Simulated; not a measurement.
# What other settings do to the phonons of Cd2C (model cell, started as antifluorite), part 2 of 2

Wanted: the effect of changed and faulty phonon settings on Cd2C (model cell, started as antifluorite).

DFT PBEsol, scalar-relativistic, plane waves, PAW.

So far, highest frequency on the path or at a solved wavevector (cm⁻¹): step 3 (the dispersion) 378.

The structure was built from a prototype and need not be the compound's stable phase.

## 5. Test: SCF threshold 1e-07 eV

The change under test: SCF threshold 1e-07 eV. Left out, the threshold of a response run is 1e-10 eV or tighter, since second derivatives need a tighter ground state than energies do; the typed value is looser. Against the base run the input also has a 2×2×2 q mesh.

Contents of input.yaml:

```yaml
crystal:
  lattice:
    - [0.0, 2.8883649712, 2.8883649712]
    - [2.8883649712, 0.0, 2.8883649712]
    - [2.8883649712, 2.8883649712, 0.0]
  atoms:
    - { symbol: C, position: [0.0, 0.0, 0.0] }
    - { symbol: Cd, position: [0.25, 0.25, 0.25] }
    - { symbol: Cd, position: [0.75, 0.75, 0.75] }
kpoints:
  mp_grid: { grid: [12, 12, 12] }
hamiltonian:
  xc: pbesol
scf:
  occupations: { method: methfessel_paxton, width: 0.2 }
  convergence: { dr2_threshold: 1.0e-07 }
output:
  eigenvalues: true
phonons:
  method: dfpt
  qmesh: [2, 2, 2]
  temperatures: { t_max: 1000, t_step: 50 }
  qpath:
    path:
      - [[0.0, 0.0, 0.0], [0.5, 0.0, 0.5], [0.625, 0.25, 0.625]]
      - [[0.375, 0.375, 0.75], [0.0, 0.0, 0.0], [0.5, 0.5, 0.5], [0.5, 0.25, 0.75], [0.5, 0.0, 0.5]]
    npoints: 10
```

Started as:

```
dft run input.yaml --threads 4 --pin off --max-ram 7168MiB --backend cpu --events-out ev --progress --plain --runs-dir out
```

Numbers of over 12 decimals in the logs are rounded to 6 here.

Output:

```text
[...]
Crystal: 3 atoms, lattice volume = 48.193 Å³
Basis set: ecut = 420 eV, 941 PW (Γ), exchange–correlation on 60×60×60 points (8 copies of the dense FFT grid, shifted against one another)
Bands: 27, of which v1, the nominal top of the filled ones, is band 22 counted from 1 (21 counted from 0)
Symmetry: 48 space group operations
k-points: 72 of 1728
[...]
SCF iter   1: F=—  HF=-16611.512662 eV  |F-HF|=—  |Δ(HF+E_count)|=         —  Δρ=9.40e-3  dr2=5.36e-2  ethr=1.77e-3  ⟨swp⟩=4.2  Hψ=6843  notcnv=0
[...]
SCF iter   7: F=-16611.498759 eV  HF=-16611.498759 eV  |F-HF|=1.08e-8  |Δ(HF+E_count)|=   2.59e-7  S|Δr|=    0.00e0  Δρ=5.86e-6  dr2=9.83e-9  ethr=2.27e-10  ⟨swp⟩=10.7  Hψ=12240  notcnv=0
SCF 1 converged in 7 iterations: F = -16611.498759 eV  dr2 = 9.83e-9
[...]
SCF iter   2: F=-16611.498759 eV  HF=-16611.498759 eV  |F-HF|=5.57e-9  |Δ(HF+E_count)|=   4.77e-9  S|Δr|=    0.00e0  Δρ=3.67e-6  dr2=4.27e-9  ethr=2.26e-11  ⟨swp⟩=4.1  Hψ=5226  notcnv=0
SCF 2 converged in 2 iterations: F = -16611.498759 eV  dr2 = 4.27e-9
[...]
SCF converged after 7 iterations
[...]
Free energy (F): -16611.498759 eV
[...]
Internal energy: -16611.498757 eV  (E = F + TS)
E sigma→0 (E₀):  -16611.498759 eV
Entropy (-TS):   -0.000002 eV (-0.001 meV/atom)
Fermi energy:    14.444596 eV
[...]
--- Band table (eV; the first three rows and the last of 72) ---
  k-point 0: bands = [... 18 lower, 6.7413, 12.6647, 14.6201, 14.6201, 14.6201, 18.3716, 18.3716, 18.3716, ... 1 higher]
  k-point 1: bands = [... 18 lower, 6.6931, 12.4834, 14.5325, 14.5325, 14.5805, 18.0978, 18.5393, 18.5393, ... 1 higher]
  k-point 2: bands = [... 18 lower, 6.5550, 11.8975, 14.3269, 14.3269, 14.4767, 17.8070, 18.9395, 18.9395, ... 1 higher]
  k-point 71: bands = [... 18 lower, 7.1703, 10.3234, 10.3234, 10.7065, 18.0176, 18.4047, 18.6143, 18.6143, ... 1 higher]
[...]
ASR residual: 4.884e-3 → 0.000e0 eV/Å²; symmetrization residual: 3.495e-8 eV/Å²
  ASR residual per site (eV/Å²): 4.88e-3 1.40e-4 1.40e-4
  Γ frequencies (cm⁻¹): 0.00 0.00 0.00 143.10 143.10 143.10 170.47 170.47 170.47
--- Phonons (arbitrary-q DFPT): 3 irreducible q on the 2×2×2 mesh ---
[...]
interpolated dispersion: 62 rows × 9 modes
[...]
```

It took 57 s on 4 threads of AMD EPYC 9R14 (Zen 4), shared host; peak memory 1.7 GiB; 3.6 min of CPU time.

Numbers from this step:

```yaml
sum_rule_residual_before_enforcement: 0.004884 eV/Å²
highest_frequency_on_the_path_or_at_a_solved_wavevector: 374.7 cm⁻¹
```

Frequencies (cm⁻¹) solved at each irreducible wavevector; negative means imaginary. Frequencies by wavevector, by row:

```
q in reciprocal lattice units  star  mode 1  mode 2  mode 3  mode 4  mode 5  mode 6  mode 7  mode 8  mode 9
                        0 0 0     1       0       0       0   143.1   143.1   143.1   170.5   170.5   170.5
                     0 0 -0.5     4    89.6    89.6   109.5   110.4   110.4   143.2   243.4   243.4   346.4
                  0 -0.5 -0.5     3   -35.6    29.3    29.3   135.1   135.1   185.7     293     293   374.7
```

Patterns of degenerate modes are one choice out of their space. The modes at Γ (shares of kinetic energy by element, %):

```
mode  frequency (cm⁻¹)  symmetry  C %  Cd %
   1               0.0  acoustic    5    95
   2               0.0  acoustic    5    95
   3               0.0  acoustic    5    95
   4             143.1       T2g    0   100
   5             143.1       T2g    0   100
   6             143.1       T2g    0   100
   7             170.5       T1u   95     5
   8             170.5       T1u   95     5
   9             170.5       T1u   95     5
```

With SCF threshold 1e-07 eV the modes at Γ move by less than 0.1 cm⁻¹.

## 6. Test: first element's mass doubled

The change under test: first element's mass doubled. Force constants stay, and frequencies scale with the masses. Against the base run the input also has a 2×2×2 q mesh.

Changes to input.yaml since step 5:

```diff
@@ -15,3 +15,2 @@
   occupations: { method: methfessel_paxton, width: 0.2 }
-  convergence: { dr2_threshold: 1.0e-07 }
 output:
@@ -27 +26,2 @@
     npoints: 10
+  masses: [{ species: C, mass: 24.022 }]
```

Output:

```text
[...]
Crystal: 3 atoms, lattice volume = 48.193 Å³
Basis set: ecut = 420 eV, 941 PW (Γ), exchange–correlation on 60×60×60 points (8 copies of the dense FFT grid, shifted against one another)
Bands: 27, of which v1, the nominal top of the filled ones, is band 22 counted from 1 (21 counted from 0)
Symmetry: 48 space group operations
k-points: 72 of 1728
[...]
SCF iter   1: F=—  HF=-16611.512662 eV  |F-HF|=—  |Δ(HF+E_count)|=         —  Δρ=9.40e-3  dr2=5.36e-2  ethr=1.77e-3  ⟨swp⟩=4.2  Hψ=6843  notcnv=0
[...]
SCF iter  10: F=-16611.498759 eV  HF=-16611.498759 eV  |F-HF|=7.28e-12  |Δ(HF+E_count)|=  1.46e-11  S|Δr|=    0.00e0  Δρ=2.57e-8  dr2=2.14e-13  ethr=1.00e-12  ⟨swp⟩=7.2  Hψ=7502  notcnv=0
SCF 1 converged in 10 iterations: F = -16611.498759 eV  dr2 = 2.14e-13
[...]
SCF iter   2: F=-16611.498759 eV  HF=-16611.498759 eV  |F-HF|=0.00e0  |Δ(HF+E_count)|=   1.45e-9  S|Δr|=    0.00e0  Δρ=7.58e-8  dr2=3.86e-12  ethr=1.00e-12  ⟨swp⟩=3.6  Hψ=7369  notcnv=0
SCF 2 converged in 2 iterations: F = -16611.498759 eV  dr2 = 3.86e-12
[...]
SCF converged after 10 iterations
[...]
Free energy (F): -16611.498759 eV
[...]
Internal energy: -16611.498757 eV  (E = F + TS)
E sigma→0 (E₀):  -16611.498759 eV
Entropy (-TS):   -0.000002 eV (-0.001 meV/atom)
Fermi energy:    14.444580 eV
[...]
--- Band table (eV; the first three rows and the last of 72) ---
  k-point 0: bands = [... 18 lower, 6.7412, 12.6647, 14.6201, 14.6201, 14.6201, 18.3717, 18.3717, 18.3717, ... 1 higher]
  k-point 1: bands = [... 18 lower, 6.6931, 12.4834, 14.5325, 14.5325, 14.5805, 18.0978, 18.5393, 18.5393, ... 1 higher]
  k-point 2: bands = [... 18 lower, 6.5550, 11.8975, 14.3269, 14.3269, 14.4767, 17.8070, 18.9396, 18.9396, ... 1 higher]
  k-point 71: bands = [... 18 lower, 7.1703, 10.3234, 10.3234, 10.7065, 18.0175, 18.4047, 18.6143, 18.6143, ... 1 higher]
[...]
ASR residual: 1.880e-5 → 0.000e0 eV/Å²; symmetrization residual: 6.554e-7 eV/Å²
  ASR residual per site (eV/Å²): 1.88e-5 2.59e-6 2.59e-6
  Γ frequencies (cm⁻¹): 0.00 0.00 0.00 123.56 123.56 123.56 143.10 143.10 143.10
--- Phonons (arbitrary-q DFPT): 3 irreducible q on the 2×2×2 mesh ---
[...]
interpolated dispersion: 62 rows × 9 modes
[...]
```

Run time: 49 s. Hardware: 4 threads; peak memory 1.7 GiB.

This step gave:

```yaml
sum_rule_residual_before_enforcement: 1.88e-5 eV/Å²
highest_frequency_on_the_path_or_at_a_solved_wavevector: 265 cm⁻¹
highest_optical_mode_at_the_zone_centre_no_lo_to_term: 143.1 cm⁻¹
lowest_optical_zone_centre_mode: 123.6 cm⁻¹
```

Frequencies (cm⁻¹) solved at each irreducible wavevector; negative means imaginary. Frequencies by wavevector, by row:

```
q in reciprocal lattice units  star  mode 1  mode 2  mode 3  mode 4  mode 5  mode 6  mode 7  mode 8  mode 9
                        0 0 0     1       0       0       0   123.6   123.6   123.6   143.1   143.1   143.1
                     0 0 -0.5     4    86.5    86.5   108.9   110.4   110.4   143.2   178.3   178.3   246.3
                  0 -0.5 -0.5     3   -35.6    29.3    29.3   129.2   129.2   185.7   216.7   216.7     265
```

With first element's mass doubled the lowest optical mode at Γ goes from 143.1 to 123.6 cm⁻¹ and the highest from 170.5 to 143.1 cm⁻¹.

## 7. What came out

```yaml
highest_optical_mode_at_the_zone_centre_no_lo_to_term_base: 170 cm⁻¹
lowest_optical_zone_centre_mode_base: 143 cm⁻¹
highest_optical_mode_at_the_zone_centre_no_lo_to_term_scf_threshold_1e_07_ev: 170 cm⁻¹
lowest_optical_zone_centre_mode_scf_threshold_1e_07_ev: 143 cm⁻¹
highest_optical_mode_at_the_zone_centre_no_lo_to_term_first_element_s_mass_doubled: 143 cm⁻¹
lowest_optical_zone_centre_mode_first_element_s_mass_doubled: 124 cm⁻¹
```

In words: With finite displacements in the unit cell alone the run was refused at the start: finite displacements without a supercell. With SCF threshold 1e-07 eV the modes at Γ move by less than 0.1 cm⁻¹. With first element's mass doubled the lowest optical mode at Γ goes from 143.1 to 123.6 cm⁻¹ and the highest from 170.5 to 143.1 cm⁻¹. The base run itself has imaginary modes: it ran to its end, but the structure is not a minimum. With no gap, or one that is small against the smearing, the frequencies hang on the k mesh and the smearing, most of all near Kohn anomalies. A phonon run warned that its eigensolver left some bands unconverged in a pass. The starting cell was built on a prototype and not taken from a measurement, so the phase need not exist. These are harmonic frequencies at zero temperature: anharmonic shifts, linewidths and thermal expansion are left out.

[Logs are printed without paths, hosts, clocks, repeated set-up lines and the standing remarks that a program may print on its own settings, such as how far it seeks lower states.]

[Hosts, paths, dates, database ids (printed as entryN), source tags and the programs' standing remarks are cut or masked in the printed files.]
